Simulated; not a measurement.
# Simulated STM of Rh(110)-(1x2)-Ge, hollow site, part 3 of 3

Wanted: filled- and empty-state images of Rh(110)-(1x2)-Ge, hollow site.

Plane-wave DFT, PBE, built-in PAW (the session's first sound run).

So far, work function, upper face (eV): step 2 (relaxing the slab) 4.65; step 3 (band densities for the images) 4.66.

## Step 4: Another functional: hamiltonian.xc = "rpbe"

This step: plane-wave DFT, RPBE, built-in PAW; Tersoff-Hamann images, but for the change named below.

The geometry is kept and the functional is RPBE; other changes against the main runs: but for the change named below files.

File input.yaml:

```yaml
crystal:
  lattice:
    - [7.6, 0.0, 0.0]
    - [0.0, 2.6870057685, 0.0]
    - [0.0, 0.0, 23.6870142027]
  atoms:
    - { symbol: Rh, position: [0.0, 0.0, 0.3588464096] }
    - { symbol: Rh, position: [0.5, 0.0, 0.3588464096] }
    - { symbol: Rh, position: [0.25, 0.5, 0.4155653727] }
    - { symbol: Rh, position: [0.75, 0.5, 0.4155653727] }
    - { symbol: Rh, position: [0.0004649018, 0.0, 0.4719131962] }
    - { symbol: Rh, position: [0.4995350982, 0.0, 0.4719131962] }
    - { symbol: Rh, position: [0.25, 0.5, 0.5300743763] }
    - { symbol: Rh, position: [0.75, 0.5, 0.5312951262] }
    - { symbol: Rh, position: [-0.0041641814, 0.0, 0.5860503963] }
    - { symbol: Rh, position: [0.5041641814, 0.0, 0.5860503963] }
    - { symbol: Ge, position: [0.25, 0.5, 0.6361783978] }
kpoints:
  mp_grid: { grid: [8, 22, 1] }
hamiltonian:
  xc: rpbe
scf:
  occupations: { method: fermi_dirac, width: 0.05 }
  convergence: { dr2_threshold: 1.0e-09 }
  n_extra_bands: 23
efield:
  axis: 3
  dipole_correction: true
  ramp_position: 0.97
  ramp_width: 0.06
output:
  band_densities: [{ e_range: [-0.5, 0] }, { e_range: [0, 0.5] }]
  write_potential: true
  write_density: true
  volumetric_format: npy
```

Command:

```console
dft run input.yaml --threads 4 --pin off --max-ram 6144MiB --backend cpu --events-out ev --progress --plain --runs-dir out
```

Numbers of over 12 decimals in the logs are rounded to 6 here.

The program printed:

```text
[...]
Crystal: 11 atoms, lattice volume = 483.718 Å³
Basis set: ecut = 420 eV, 9495 PW (Γ)
Bands: 115, of which v1, the nominal top of the filled ones, is band 92 counted from 1 (91 counted from 0)
Symmetry: 4 space group operations
[...]
k-points: 60 of 176
[...]
SCF iter   1: F=—  HF=-68400.410744 eV  |F-HF|=—  |Δ(HF+E_count)|=         —  Δρ=7.68e-3  dr2=5.83e-1  ethr=1.77e-3  p=0.003 e·Å  D=9.45e-4 V/Å  ΔV_dip=-0.02 eV  dr2_dipole=1.06e-2  V_vac-E_F(+/−)=4.28/4.30 eV  ⟨swp⟩=8.2  Hψ=30473  notcnv=0  defer=338
[...]
SCF iter  12: F=-68400.390533 eV  HF=-68400.390533 eV  |F-HF|=5.09e-10  |Δ(HF+E_count)|=   2.10e-9  Δρ=2.21e-7  dr2=3.07e-10  ethr=1.00e-12  p=-0.016 e·Å  D=-5.82e-3 V/Å  ΔV_dip=0.14 eV  dr2_dipole=1.74e-11  V_vac-E_F(+/−)=4.53/4.40 eV  ⟨swp⟩=16.4  Hψ=25559  notcnv=0
SCF 1 converged in 12 iterations: F = -68400.390533 eV  dr2 = 3.07e-10
[...]
SCF converged after 12 iterations
Free energy (F): -68400.390533 eV
[...]
Internal energy: -68400.227105 eV  (E = F + TS)
E sigma→0 (E₀):  -68400.308819 eV
Entropy (-TS):   -0.163428 eV (-14.857 meV/atom)
Fermi energy:    3.769294 eV
Dipole field:    D = -0.005815 V/Å  (p = -0.015545 e·Å, saw-weighted, corrected)
Work function:   Φ+ = 4.5338 eV   Φ− = 4.3960 eV
[...]
--- Band table (eV; the first three rows and the last of 60) ---
  k-point 0: bands = [... 88 lower, 3.2190, 3.3270, 3.5578, 3.5922, 3.7879, 3.9823, 4.0498, 4.0778, ... 19 higher]
  k-point 1: bands = [... 88 lower, 3.2714, 3.3340, 3.4947, 3.6210, 3.7184, 3.7894, 3.8703, 3.9371, ... 19 higher]
  k-point 2: bands = [... 88 lower, 3.2425, 3.2701, 3.2851, 3.3925, 3.5449, 3.7603, 3.8005, 3.8571, ... 19 higher]
  k-point 59: bands = [... 88 lower, 3.7593, 3.9009, 4.2341, 4.2761, 4.4523, 4.4659, 4.4662, 4.4662, ... 19 higher]
--- Band densities, each state counted as filled ---
  window                                       electrons  max residual (eV)  cut levels
  e_range: [-0.5, 0]                            8.625000             5.1e-6           0
  e_range: [0, 0.5]                             9.511364             3.5e-4           0
```

Run time: 84 s. Hardware: 4 threads of Intel Xeon Platinum 8488C (Sapphire Rapids), shared host; peak memory 3.7 GiB; 5.6 min of CPU time.

This step gave:

```yaml
energy_at_zero_smearing: -68400.3088 eV
work_function_upper_face: 4.534 eV
work_function_lower_face: 4.396 eV
dipole_along_the_normal: -0.01555 e·Å
decay_constant_at_minus_0p5_v: 1.211 Å⁻¹
decay_constant_at_plus_0p5_v: 1.152 Å⁻¹
step_between_the_vacuum_levels: 0.1377 eV
```

Tip height over the top atom over a1 and a2. Constant current at the density 7.822e-05 e/Å^3, sample bias -0.5 V.

Ten even steps from '0' (1.94 Å) to '9' (3.44 Å):
```
567788999887654321100001233
567889999887654321100001234
567889999887654321100001234
567889999987764321100001234
567899999988764321100001234
567899999988765321000001234
567899999998765321000001234
577899999998765321000001234
578899999998765321000001234
577899999998765321000001234
567899999998765321000001234
567899999988765321000001234
567899999988764321100001234
567889999987764321100001234
567889999887654321100001234
567889999887654321100001234
567788999887654321100001233
567788999887654321100001233
```
Columns: a1 from 0 to 0.963; rows upwards: a2 from 0 to 0.944.

Tip height over the top atom over a1 and a2. Constant current at the density 5.838e-05 e/Å^3, sample bias +0.5 V.

Ten even steps from '_' (2.33 Å) to '@' (3.36 Å):
```
++****##%%%%%%%%%%%%####**++====--::..______....::--==
++**####%%%%%%%%%%%%####**++====--::..______....::--==
++**####%%%%@@@@%%%%%%##**++====--::..______....::--==
++**##%%%%@@@@@@@@%%%%##**++++==--::..______....::--==
++**##%%%%@@@@@@@@@@%%####**++==--::..________..::--==
++**##%%@@@@@@@@@@@@%%%%##**++==--::..________..::--==
++**##%%@@@@@@@@@@@@%%%%##**++==--::..________..::--==
++**##%%@@@@@@@@@@@@%%%%##**++==--....________..::--==
++**##%%@@@@@@@@@@@@%%%%##**++==--....________..::--==
++**##%%@@@@@@@@@@@@%%%%##**++==--....________..::--==
++**##%%@@@@@@@@@@@@%%%%##**++==--::..________..::--==
++**##%%@@@@@@@@@@@@%%%%##**++==--::..________..::--==
++**##%%%%@@@@@@@@@@%%####**++==--::..________..::--==
++**##%%%%@@@@@@@@%%%%##**++++==--::..______....::--==
++**####%%%%@@@@%%%%%%##**++====--::..______....::--==
++**####%%%%%%%%%%%%####**++====--::..______....::--==
++****##%%%%%%%%%%%%####**++====--::..______....::--==
++****##%%%%%%%%%%%%####**++====--::..______....::--==
```
Columns: a1 from 0 to 0.963; rows upwards: a2 from 0 to 0.944.

The work function comes to 4.53 eV, -0.13 eV from the first level.

## Step 5: Another functional: hamiltonian.xc = "lda"

This step: plane-wave DFT, LDA, built-in PAW; Tersoff-Hamann images, but for the change named below.

The geometry is kept and the functional is LDA; other changes against the main runs: but for the change named below files.

Changes to input.yaml since step 4:

```diff
@@ -20,3 +20,3 @@
 hamiltonian:
-  xc: rpbe
+  xc: lda
 scf:
```

The program printed:

```text
[...]
Crystal: 11 atoms, lattice volume = 483.718 Å³
Basis set: ecut = 420 eV, 9495 PW (Γ)
Bands: 115, of which v1, the nominal top of the filled ones, is band 92 counted from 1 (91 counted from 0)
Symmetry: 4 space group operations
[...]
k-points: 60 of 176
[...]
SCF iter   1: F=—  HF=-66995.944963 eV  |F-HF|=—  |Δ(HF+E_count)|=         —  Δρ=1.03e-2  dr2=9.16e-1  ethr=1.77e-3  p=0.003 e·Å  D=9.45e-4 V/Å  ΔV_dip=-0.02 eV  dr2_dipole=2.49e-3  V_vac-E_F(+/−)=4.56/4.58 eV  ⟨swp⟩=8.4  Hψ=32017  notcnv=0  defer=325
[...]
SCF iter  12: F=-66995.848688 eV  HF=-66995.848688 eV  |F-HF|=1.46e-10  |Δ(HF+E_count)|=   3.83e-9  Δρ=2.60e-7  dr2=6.86e-10  ethr=1.00e-12  p=0.000 e·Å  D=1.68e-5 V/Å  ΔV_dip=-0.00 eV  dr2_dipole=1.42e-11  V_vac-E_F(+/−)=4.96/4.96 eV  ⟨swp⟩=16.5  Hψ=25669  notcnv=0
SCF 1 converged in 12 iterations: F = -66995.848688 eV  dr2 = 6.86e-10
[...]
SCF converged after 12 iterations
Free energy (F): -66995.848688 eV
[...]
Internal energy: -66995.686069 eV  (E = F + TS)
E sigma→0 (E₀):  -66995.767379 eV
Entropy (-TS):   -0.162619 eV (-14.784 meV/atom)
Fermi energy:    3.293621 eV
Dipole field:    D = 0.000014 V/Å  (p = 0.000036 e·Å, saw-weighted, corrected)
Work function:   Φ+ = 4.9633 eV   Φ− = 4.9636 eV
[...]
--- Band table (eV; the first three rows and the last of 60) ---
  k-point 0: bands = [... 88 lower, 2.7211, 2.8664, 3.0642, 3.1379, 3.2975, 3.5230, 3.5978, 3.6023, ... 19 higher]
  k-point 1: bands = [... 88 lower, 2.7856, 2.8678, 3.0265, 3.1238, 3.2347, 3.3046, 3.3896, 3.4717, ... 19 higher]
  k-point 2: bands = [... 88 lower, 2.7501, 2.7846, 2.8167, 2.9186, 3.0712, 3.2777, 3.3307, 3.3591, ... 19 higher]
  k-point 59: bands = [... 88 lower, 3.2786, 3.4310, 3.7647, 3.7987, 3.9846, 3.9866, 3.9895, 4.0014, ... 19 higher]
--- Band densities, each state counted as filled ---
  window                                       electrons  max residual (eV)  cut levels
  e_range: [-0.5, 0]                            8.602273             4.2e-6           0
  e_range: [0, 0.5]                             9.500000             3.5e-4           0
```

Elapsed: 84 s, on 4 threads; peak memory 3.7 GiB; 5.5 min of CPU time.

Numbers from this step:

| Item | Value |
| --- | --- |
| energy at zero smearing | -66995.7674 eV |
| work function, upper face | 4.963 eV |
| dipole along the normal | 3.62e-5 e·Å |
| decay constant at -0.5 V | 1.278 Å⁻¹ |
| decay constant at +0.5 V | 1.223 Å⁻¹ |

Tip height over the top atom over a1 and a2. Constant current at the density 6.380e-05 e/Å^3, sample bias -0.5 V.

Ten even steps from '_' (1.99 Å) to '@' (3.43 Å):
```
++**####%%%%@@@@@@%%%%##**++==--::....________..::::--
++**####%%%%@@@@@@%%%%##**++==--::....________..::--==
++**##%%%%@@@@@@@@%%%%##**++==--::....________..::--==
++**##%%%%@@@@@@@@@@%%##**++==--::....________..::--==
++**##%%@@@@@@@@@@@@%%%%##**==--::....________..::--==
++**##%%@@@@@@@@@@@@%%%%##**==--::..__________..::--==
++**##%%@@@@@@@@@@@@%%%%##**++--::..__________..::--==
++**##%%@@@@@@@@@@@@@@%%##**++--::..__________..::--==
++**##%%@@@@@@@@@@@@@@%%##**++--::..__________..::--==
++**##%%@@@@@@@@@@@@@@%%##**++--::..__________..::--==
++**##%%@@@@@@@@@@@@%%%%##**++--::..__________..::--==
++**##%%@@@@@@@@@@@@%%%%##**==--::..__________..::--==
++**##%%@@@@@@@@@@@@%%%%##**==--::....________..::--==
++**##%%%%@@@@@@@@@@%%##**++==--::....________..::--==
++**##%%%%@@@@@@@@%%%%##**++==--::....________..::--==
++**####%%%%@@@@@@%%%%##**++==--::....________..::--==
++**####%%%%@@@@@@%%%%##**++==--::....________..::::--
==**####%%%%@@@@%%%%%%##**++==--::....________..::::--
```
Columns: a1 from 0 to 0.963; rows upwards: a2 from 0 to 0.944.

Tip height over the top atom over a1 and a2. Constant current at the density 4.604e-05 e/Å^3, sample bias +0.5 V.

Ten even steps from '_' (2.35 Å) to '@' (3.35 Å):
```
++****##%%%%%%%%%%%%####**++====--::..______....::--==
++****##%%%%%%%%%%%%####**++==----::..______....::--==
++**####%%%%@@@@%%%%%%##**++==----::..______....::--==
++**####%%@@@@@@@@%%%%##**++==----::..________..::--==
++**##%%%%@@@@@@@@@@%%##**++==--::::..________..::--==
++**##%%%%@@@@@@@@@@%%####**==--::....________..::--==
++**##%%@@@@@@@@@@@@%%%%##**++--::....________..::--==
++**##%%@@@@@@@@@@@@%%%%##**++--::....________..::--==
++**##%%@@@@@@@@@@@@%%%%##**++--::..__________..::--==
++**##%%@@@@@@@@@@@@%%%%##**++--::....________..::--==
++**##%%@@@@@@@@@@@@%%%%##**++--::....________..::--==
++**##%%%%@@@@@@@@@@%%####**==--::....________..::--==
++**##%%%%@@@@@@@@@@%%##**++==--::::..________..::--==
++**####%%@@@@@@@@%%%%##**++==----::..________..::--==
++**####%%%%@@@@%%%%%%##**++==----::..______....::--==
++****##%%%%%%%%%%%%####**++==----::..______....::--==
++****##%%%%%%%%%%%%####**++====--::..______....::--==
++****##%%%%%%%%%%%%####**++====--::..______....::--==
```
Columns: a1 from 0 to 0.963; rows upwards: a2 from 0 to 0.944.

The work function comes to 4.96 eV, +0.30 eV from the first level.

## Step 6: A changed input

This step: plane-wave DFT, PBE, built-in PAW; Tersoff-Hamann images.

A run with a changed input: it repeats the earlier run that gave the images with kpoints.mp_grid.grid from [8, 22, 1] to [2, 6, 1]; its output block differs too.

Changes to input.yaml since step 5:

```diff
@@ -18,5 +18,5 @@
 kpoints:
-  mp_grid: { grid: [8, 22, 1] }
+  mp_grid: { grid: [2, 6, 1] }
 hamiltonian:
-  xc: lda
+  xc: pbe
 scf:
```

The program printed:

```text
[...]
Crystal: 11 atoms, lattice volume = 483.718 Å³
Basis set: ecut = 420 eV, 9495 PW (Γ)
Bands: 115, of which v1, the nominal top of the filled ones, is band 92 counted from 1 (91 counted from 0)
Symmetry: 4 space group operations
[...]
k-points: 8 of 12
[...]
SCF iter   1: F=—  HF=-68319.251337 eV  |F-HF|=—  |Δ(HF+E_count)|=         —  Δρ=9.11e-3  dr2=5.80e-1  ethr=1.77e-3  p=0.003 e·Å  D=9.45e-4 V/Å  ΔV_dip=-0.02 eV  dr2_dipole=6.08e-4  V_vac-E_F(+/−)=4.35/4.37 eV  ⟨swp⟩=8.6  Hψ=4189  notcnv=0  defer=27
[...]
SCF iter  13: F=-68319.220913 eV  HF=-68319.220913 eV  |F-HF|=8.73e-10  |Δ(HF+E_count)|=   2.33e-9  Δρ=1.43e-7  dr2=1.40e-10  ethr=1.00e-12  p=-0.008 e·Å  D=-2.83e-3 V/Å  ΔV_dip=0.07 eV  dr2_dipole=2.39e-12  V_vac-E_F(+/−)=4.68/4.61 eV  ⟨swp⟩=16.0  Hψ=3119  notcnv=0
SCF 1 converged in 13 iterations: F = -68319.220913 eV  dr2 = 1.40e-10
[...]
SCF converged after 13 iterations
Free energy (F): -68319.220913 eV
[...]
Internal energy: -68319.047080 eV  (E = F + TS)
E sigma→0 (E₀):  -68319.133997 eV
Entropy (-TS):   -0.173833 eV (-15.803 meV/atom)
Fermi energy:    3.609829 eV
Dipole field:    D = -0.002833 V/Å  (p = -0.007574 e·Å, saw-weighted, corrected)
Work function:   Φ+ = 4.6801 eV   Φ− = 4.6130 eV
[...]
--- Band table (eV; the first three rows and the last of 8) ---
  k-point 0: bands = [... 88 lower, 3.0604, 3.1901, 3.4031, 3.4580, 3.6322, 3.8482, 3.9212, 3.9358, ... 19 higher]
  k-point 1: bands = [... 88 lower, 2.9434, 3.1142, 3.1536, 3.1986, 3.2131, 3.4667, 3.6086, 3.6669, ... 19 higher]
  k-point 2: bands = [... 88 lower, 3.2844, 3.3356, 3.5207, 3.5527, 3.6874, 3.7392, 3.7921, 3.9369, ... 19 higher]
  k-point 7: bands = [... 88 lower, 3.6244, 3.7553, 4.0964, 4.1415, 4.3303, 4.3323, 4.3374, 4.3408, ... 19 higher]
--- Band densities, each state counted as filled ---
  window                                       electrons  max residual (eV)  cut levels
  e_range: [-0.5, 0]                            9.833333             5.2e-6           0
  e_range: [0, 0.5]                             9.166667             9.4e-5           0
```

Run time: 10 s. Hardware: 4 threads; peak memory 1.5 GiB; 38 s of CPU time.

```csv
quantity,this run,earlier run,difference
"work function, upper face (eV)",4.680,4.661,0.020
"work function, lower face (eV)",4.613,4.578,0.035
dipole along the normal (e·Å),-0.007574,-0.009308,0.0017
decay constant at -0.5 V (Å⁻¹),1.237,1.232,0.0045
"corrugation at -0.5 V, setpoint from 3 Å (Å)",1.625,1.487,0.14
decay constant at +0.5 V (Å⁻¹),1.162,1.176,-0.014
"corrugation at +0.5 V, setpoint from 3 Å (Å)",1.252,1.020,0.23
```

What moves beyond 0.01 in its unit (for the dipole 0.5 % and 5e-5 e·Å, for corrugations under 0.1 Å a tenth of their size): dipole along the normal (+0.00173 e·Å), corrugation at +0.5 V, setpoint from 3 Å (+0.231 Å), corrugation at -0.5 V, setpoint from 3 Å (+0.138 Å), work function, lower face (+0.0349 eV) and work function, upper face (+0.0195 eV), among others.

The change shows in the results, which are not taken further.

## Step 7: A changed input

An input spoilt on purpose, to show how the run answers: it repeats the earlier run that gave the images with total_charge to -6, and scf.max_iter set to 100; its output block differs too.

Changes to input.yaml since step 6:

```diff
@@ -18,3 +18,3 @@
 kpoints:
-  mp_grid: { grid: [2, 6, 1] }
+  mp_grid: { grid: [8, 22, 1] }
 hamiltonian:
@@ -25,2 +25,3 @@
   n_extra_bands: 23
+  max_iter: 100
 efield:
@@ -35 +36,2 @@
   volumetric_format: npy
+total_charge: -6
```

The program printed:

```text
Error: efield: with total_charge ≠ 0 without external_charges — the saw-weighted dipole of a charged cell depends on the ramp position (the isolated-slab reference a dipole correction restores does not exist for a charged slab), so the field energy is ill-defined under the jellium convention; neutralise the cell or drop the efield: block, which crystal.periodic lets a charged slab do
```

Run time: 0.02 s. Hardware: 4 threads; peak memory 0.042 GiB.

The input was rejected at the start.

The program's message: “Error: efield: with total_charge ≠ 0 without external_charges — the saw-weighted dipole of a charged cell depends on the ramp position (the isolated-slab reference a dipole correction restores does no …”

The fault put into the input: a net charge in a cell with a dipole correction and no gate.

## Step 8: Outcome

```json
{"work function": "4.66 eV", "filled states, sample bias -0.1 V, setpoint the mean density at 3 Å": "corrugation 1.6 Å, highest over Ge", "filled states, sample bias -0.1 V, setpoint the mean density at 4.5 Å": "corrugation 1.1 Å, highest over Ge", "filled states, sample bias -0.5 V, setpoint the mean density at 3 Å": "corrugation 1.5 Å, highest over Ge", "filled states, sample bias -0.5 V, setpoint the mean density at 4.5 Å": "corrugation 1.0 Å, highest over Ge", "filled states, sample bias -1 V, setpoint the mean density at 3 Å": "corrugation 1.3 Å, highest over Ge", "filled states, sample bias -1 V, setpoint the mean density at 4.5 Å": "corrugation 0.94 Å, highest over Ge", "empty states, sample bias +0.1 V, setpoint the mean density at 3 Å": "corrugation 1.2 Å, highest over Ge", "empty states, sample bias +0.1 V, setpoint the mean density at 4.5 Å": "corrugation 0.71 Å, highest over Ge", "empty states, sample bias +0.5 V, setpoint the mean density at 3 Å": "corrugation 1.0 Å, highest over Ge", "empty states, sample bias +0.5 V, setpoint the mean density at 4.5 Å": "corrugation 0.63 Å, highest over Ge", "empty states, sample bias +1 V, setpoint the mean density at 3 Å": "corrugation 1.3 Å, highest over Ge", "empty states, sample bias +1 V, setpoint the mean density at 4.5 Å": "corrugation 1.1 Å, highest over Ge"}
```

In words: The bright spots lie over Ge in the filled states and over Ge in the empty states, with corrugations from 0.63 to 1.6 Å. Between 3 and 5 Å the density falls as exp(−2κz) with κ from 1.11 to 1.25 Å⁻¹, so the current drops by a factor of 9.3 to 12 per ångström. Windows of 0.1 eV or less hold few states of the mesh, so their images are sensitive to sampling. The Tersoff-Hamann model takes an s-wave tip and leaves out forces between tip and sample. The in-plane cell was held at the value typed in, not relaxed. Spin-orbit coupling is left out, which matters for the bands of elements this heavy.

[Logs are printed without paths, hosts, clocks, repeated set-up lines and the standing remarks that a program may print on its own settings, such as how far it seeks lower states.]

[Hosts, paths, dates, database ids (printed as entryN), source tags and the programs' standing remarks are cut or masked in the printed files.]
